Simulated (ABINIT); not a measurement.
## A GW chain in ABINIT: AlGaAs2 (zincblende [001] superlattice) (P-4m2)

How does a plane-wave GW calculation on AlGaAs2 (zincblende [001] superlattice) (P-4m2) run from the first input to the gap?

Calculated with ABINIT 10.8.3; PBEsol and many-body steps on it, plane waves.

Most raw output is cut from this account.

The structure was built from a prototype and need not be the compound's stable phase.

## (1) Set-up

Symmetry: P-4m2, No. 115, tetragonal system. Conventional cell: a = 4.013 Å, b = 4.013 Å, c = 5.653 Å, α = 90.00°, β = 90.00°, γ = 90.00°. Nearest to Ga lie 4 As at 2.45 Å. Nearest to As lie 2 Al at 2.45 Å and 2 Ga at 2.45 Å. Nearest to Al lie 4 As at 2.45 Å. It derives from GaAs. Farther neighbours are not listed.

The structure was relaxed with PBEsol. The structure type comes from a generator and need not be one that this composition takes. The runs that relaxed it are not among those shown.

## (2) Ground state

This step: ABINIT 10.8.3; DFT, PBEsol with spin-orbit coupling, plane waves, norm-conserving pseudopotentials.

The ground-state density comes first.

run.abi reads:

```
acell 3*1.0 Angstrom
rprim 
  4.012873860044 0.000000000000 0.000000000000
  0.000000000000 4.012873860044 0.000000000000
  0.000000000000 0.000000000000 5.653081698734
ntypat 3
znucl 31 33 13
natom 4
typat 1 2 3 2
xred 
  0.000000000000 0.000000000000 0.125000000000
  0.500000000000 0.000000000000 0.375237529043
  0.500000000000 0.500000000000 0.625000000000
  0.000000000000 0.500000000000 0.874762470957
pp_dirpath "pseudos"
pseudos "Ga.upf, As.upf, Al.upf"
ecut 45
nspinor 2
ngkpt 4 4 4
nshiftk 1
shiftk 0 0 0
kptopt 1
chksymbreak 0
nband 82
occopt 1
tolvrs 1e-08
nstep 60
prtwf 0
optforces 0
optstress 0
indata_prefix "in"
outdata_prefix "out"
tmpdata_prefix "tmp"
```

Command:

```console
$ OMP_NUM_THREADS=1 mpirun -n 8 abinit run.abi > log
```

It took 14 min on 8 MPI ranks of Arm Neoverse N1, shared host; peak memory 1.3 GiB; 1.8 h of CPU time.

This step gave:

| Item | Value |
| --- | --- |
| total energy | -23412.3069 eV |
| gap | 0.8942 eV |
| k of the valence top | 0, 0, 0 |
| k of the conduction bottom | 0, 0, 0 |
| least direct gap | 0.8942 eV |

The gap is direct, at Γ.

## (3) Bands along the symmetry lines

Levels along a band path, at the cheap level, show where the edges lie and whether the meshes to come will hold them.

run.abi reads:

```
acell 3*1.0 Angstrom
rprim 
  4.012873860044 0.000000000000 0.000000000000
  0.000000000000 4.012873860044 0.000000000000
  0.000000000000 0.000000000000 5.653081698734
ntypat 3
znucl 31 33 13
natom 4
typat 1 2 3 2
xred 
  0.000000000000 0.000000000000 0.125000000000
  0.500000000000 0.000000000000 0.375237529043
  0.500000000000 0.500000000000 0.625000000000
  0.000000000000 0.500000000000 0.874762470957
pp_dirpath "pseudos"
pseudos "Ga.upf, As.upf, Al.upf"
ecut 45
nspinor 2
iscf -2
irdden 1
kptopt 0
nkpt 39
kpt 
  0.00000000 0.00000000 0.00000000
  0.00000000 0.12500010 0.00000000
  0.00000000 0.25000020 0.00000000
  0.00000000 0.37500031 0.00000000
  0.00000000 0.50000041 0.00000000
  0.12499990 0.50000041 0.00000000
  0.24999979 0.50000041 0.00000000
  0.37499969 0.50000041 0.00000000
  0.49999959 0.50000041 0.00000000
  0.37499969 0.37500031 0.00000000
  0.24999979 0.25000020 0.00000000
  0.12499990 0.12500010 0.00000000
  0.00000000 0.00000000 0.00000000
  0.00000000 0.00000000 0.12500000
  0.00000000 0.00000000 0.25000000
  0.00000000 0.00000000 0.37500000
  0.00000000 0.00000000 0.50000000
  0.00000000 0.12500010 0.50000000
  0.00000000 0.25000020 0.50000000
  0.00000000 0.37500031 0.50000000
  0.00000000 0.50000041 0.50000000
  0.12499990 0.50000041 0.50000000
  0.24999979 0.50000041 0.50000000
  0.37499969 0.50000041 0.50000000
  0.49999959 0.50000041 0.50000000
  0.37499969 0.37500031 0.50000000
  0.24999979 0.25000020 0.50000000
  0.12499990 0.12500010 0.50000000
  0.00000000 0.00000000 0.50000000
  0.00000000 0.50000041 0.00000000
  0.00000000 0.50000041 0.12500000
  0.00000000 0.50000041 0.25000000
  0.00000000 0.50000041 0.37500000
  0.00000000 0.50000041 0.50000000
  0.49999959 0.50000041 0.00000000
  0.49999959 0.50000041 0.12500000
  0.49999959 0.50000041 0.25000000
  0.49999959 0.50000041 0.37500000
  0.49999959 0.50000041 0.50000000
istwfk *1
nband 86
nbdbuf 6
tolwfr 1e-08
nstep 40
prtwf 0
prtvol 0
indata_prefix "in"
outdata_prefix "out"
tmpdata_prefix "tmp"
```

Elapsed: 9.1 min, on 8 MPI ranks; peak memory 1.7 GiB.

This step gave:

```
gap                        : 0.8942 eV
k of the valence top       : 0, 0, 0
k of the conduction bottom : 0, 0, 0
least direct gap           : 0.8942 eV
```

The gap is 0.894 eV, as in the run before at this level.

The electronic bands at the labelled points (eV, zero at the top of the highest filled band):

```csv
point,band 67,band 68,band 69,band 70,band 71,band 72,band 73,band 74
Γ,-0.02,-0.02,0.00,0.00,0.89,0.89,1.29,1.29
halfway,-1.35,-1.29,-0.32,-0.32,1.85,1.86,2.68,2.73
X,-1.19,-1.19,-1.16,-1.16,2.74,2.74,3.01,3.01
halfway,-2.41,-2.38,-2.35,-2.29,2.42,2.45,2.59,2.60
M,-2.49,-2.49,-2.44,-2.44,1.24,1.24,1.25,1.25
halfway,-1.67,-1.67,-1.55,-1.55,2.08,2.08,3.24,3.25
Γ,-0.02,-0.02,0.00,0.00,0.89,0.89,1.29,1.29
halfway,-0.76,-0.76,-0.60,-0.60,1.34,1.34,2.23,2.23
Z,-1.58,-1.58,-1.45,-1.45,1.85,1.85,2.26,2.26
halfway,-1.45,-1.43,-1.28,-1.28,2.10,2.13,2.77,2.78
R,-1.01,-1.01,-0.95,-0.95,0.90,0.90,1.87,1.87
halfway,-1.86,-1.85,-1.83,-1.80,2.89,2.92,3.55,3.59
A,-3.20,-3.20,-3.19,-3.19,4.29,4.29,4.31,4.31
halfway,-1.19,-1.19,-1.11,-1.10,2.62,2.64,3.15,3.16
Z,-1.58,-1.58,-1.45,-1.45,1.85,1.85,2.26,2.26
jump to X,-1.19,-1.19,-1.16,-1.16,2.74,2.74,3.01,3.01
halfway,-1.15,-1.15,-1.10,-1.10,2.06,2.06,2.70,2.70
R,-1.01,-1.01,-0.95,-0.95,0.90,0.90,1.87,1.87
jump to M,-2.49,-2.49,-2.44,-2.44,1.24,1.24,1.25,1.25
halfway,-2.90,-2.90,-2.86,-2.86,2.33,2.33,2.35,2.35
A,-3.20,-3.20,-3.19,-3.19,4.29,4.29,4.31,4.31
```

## (4) Empty states on the mesh, 4×4×2 mesh, 258 bands

The sums over transitions need many empty states on a uniform mesh; this step solves for them.

run.abi reads:

```
acell 3*1.0 Angstrom
rprim 
  4.012873860044 0.000000000000 0.000000000000
  0.000000000000 4.012873860044 0.000000000000
  0.000000000000 0.000000000000 5.653081698734
ntypat 3
znucl 31 33 13
natom 4
typat 1 2 3 2
xred 
  0.000000000000 0.000000000000 0.125000000000
  0.500000000000 0.000000000000 0.375237529043
  0.500000000000 0.500000000000 0.625000000000
  0.000000000000 0.500000000000 0.874762470957
pp_dirpath "pseudos"
pseudos "Ga.upf, As.upf, Al.upf"
ecut 45
nspinor 2
ngkpt 4 4 2
nshiftk 1
shiftk 0 0 0
kptopt 1
chksymbreak 0
iscf -2
irdden 1
istwfk *1
nband 258
nbdbuf 22
tolwfr 1e-09
nstep 60
prtvol 0
indata_prefix "in"
outdata_prefix "out"
tmpdata_prefix "tmp"
```

Elapsed: 17 min, on 8 MPI ranks; peak memory 1.6 GiB; 2.3 h of CPU time.

Numbers from this step:

```yaml
gap: 0.8942 eV
k_of_the_valence_top: 0, 0, 0
k_of_the_conduction_bottom: 0, 0, 0
least_direct_gap: 0.8942 eV
k_points_computed: 12
lowest_point_of_the_top_converged_band_above_the_valence_top: 46.07 eV
```

On this mesh the gap is 0.894 eV.

## (5) Screening, 4×4×2 mesh, 236 bands, screening to 149.7 eV

The RPA dielectric matrix is built and inverted for each q.

This step: RPA screening on PBEsol with spin-orbit coupling, plane waves, norm-conserving pseudopotentials.

run.abi, as its differences from that of step 4:

```diff
@@ -23,10 +23,11 @@
 chksymbreak 0
-iscf -2
-irdden 1
 istwfk *1
-nband 258
-nbdbuf 22
-tolwfr 1e-09
-nstep 60
-prtvol 0
+occopt 1
+irdwfk 1
+optdriver 3
+nband 236
+ecuteps 5.5
+inclvkb 0
+awtr 1
+symchi 1
 indata_prefix "in"
@@ -34 +35,2 @@
 tmpdata_prefix "tmp"
+gwmem 10
```

Wall time 44 min (8 MPI ranks); peak memory 3.1 GiB; 5.9 h of CPU time.

Numbers from this step:

```
ε∞ with local fields, on this mesh, along the program's q direction : 31.04
the same without local fields                                       : 33.44
plasma frequency                                                    : 32.56 eV
plane waves in the screening matrix                                 : 363
```

Local fields lower ε∞ by 7 %. On a Γ-centred mesh this coarse the value itself is usually too large, while a short band sum pulls it down.

## (6) Self-energy, 4×4×2 mesh, 236 bands, screening to 149.7 eV

The self-energy is evaluated for the states that the input lists, and the levels follow from it, in one-shot runs by the linearised quasiparticle equation.

This step: G0W0 on PBEsol with spin-orbit coupling, plane waves, norm-conserving pseudopotentials.

run.abi, as its differences from that of step 5:

```diff
@@ -26,8 +26,15 @@
 irdwfk 1
-optdriver 3
+optdriver 4
 nband 236
+gwcalctyp 0
+ecutsigx 45
+symsigma 0
+nkptgw 1
+kptgw 
+  0.0000000000 0.0000000000 0.0000000000
+bdgw 
+  67 74
 ecuteps 5.5
-inclvkb 0
-awtr 1
-symchi 1
+irdscr 1
+ppmodel 1
 indata_prefix "in"
```

It took 3.8 min on 8 MPI ranks; peak memory 2.8 GiB.

Numbers from this step:

```yaml
g0w0_gap_on_the_points_computed: 1.544 eV
starting_gap_on_the_mesh: 0.8942 eV
k_of_the_valence_top: 0, 0, 0
k_of_the_conduction_bottom: 0, 0, 0
z_at_the_valence_top: 0.793
z_at_the_conduction_bottom: 0.807
least_direct_g0w0_gap_on_the_computed_points: 1.544 eV
```

The gap on the mesh goes from 0.89 eV to 1.54 eV, a correction of +0.65 eV.

Limits: finite bands, cutoff and mesh; screening head approximate; coarse k mesh. v1 is the top filled band, c1 the lowest empty one. The levels before and after the correction (eV, zero at the valence-band top of each column):

```csv
,conduction bottom,valence top
Kohn-Sham,0.89,0.00
G0W0,1.54,0.00
```

```csv
,level,energy (eV)
Kohn-Sham,Γ v4-v3,-0.023
Kohn-Sham,Γ v2-v1,0.000
Kohn-Sham,Γ c1-c2,0.894
Kohn-Sham,Γ c3-c4,1.288
G0W0,Γ v4-v3,-0.010
G0W0,Γ v2-v1,0.000
G0W0,Γ c1-c2,1.584
G0W0,Γ c3-c4,1.544
```

## (7) Where the time went

Times are wall times on 8 MPI ranks of Arm Neoverse N1, shared host, good to a factor of about two.

```csv
step,time,share,memory (GiB)
ground state,14 min,16 %,1.3
bands along the symmetry lines,9.1 min,10 %,1.7
empty states on the mesh,17 min,19 %,1.6
screening,44 min,50 %,3.1
self-energy,3.8 min,4 %,2.8
```

## (8) Results

| Item | Value |
| --- | --- |
| PBEsol gap | 0.89 eV, direct |
| G0W0 gap on the mesh | 1.54 eV |
| GW settings | 4×4×2 mesh, 236 bands, screening to 149.7 eV, Godby-Needs plasmon pole |
| known limits | not at the basis limit; mesh may overstate the screening; screening head approximate; coarse k mesh |

**Reading.** G0W0 moves the gap on the mesh from 0.89 eV to 1.54 eV (+0.65 eV), with Z of 0.79 and 0.81 at the edges. Local fields lower the RPA ε∞ on this mesh from 33.44 to 31.04; a Γ-centred mesh this coarse tends to raise both, most where the direct gap is narrow, while a short band sum lowers them. Only 1 of the mesh's irreducible points was corrected, so a valley elsewhere could overtake. The dearest step here is «screening». Bands and cutoff are finite, so the gap is not at the basis limit. The miss can reach some tenths of an eV and take either sign; the mesh is an error of its own. In the G0W0 run levels were corrected at 1 k point alone, so a gap called «on the mesh» is the least over those, and an edge elsewhere would be missed. The 4×4×2 mesh is coarse for this cell, which bears on the long-range parts of exchange and screening. The RPA ε∞ on this mesh reaches over 25; with a narrow direct gap a coarse mesh can overstate it, and the correction is then too small. The long-wavelength limit of the screening leaves out the non-local commutator, which shifts ε∞.

[Paths, hosts, dates, memory and timing lines, banners, echoed tables and standing remarks are left out of the program output.]

[Logs are printed without paths, hosts, clocks, repeated set-up lines and the standing remarks that a program may print on its own settings, such as how far it seeks lower states.]

[Runs of the session that timed out or met a known fault of the program may be left out.]

[Hosts, paths, dates, database ids (printed as entryN), source tags and the programs' standing remarks are cut or masked in the printed files.]

[G0W0 gaps are taken among the corrected bands and points alone; a level outside them can change the order at an edge.]

[Where the unnamed code stands beside ABINIT at settings called matched, ABINIT's density can come from a denser mesh and the files from another edition; pairs whose starting gaps differed by over 0.03 eV were left out, so agreement reads better than it is.]
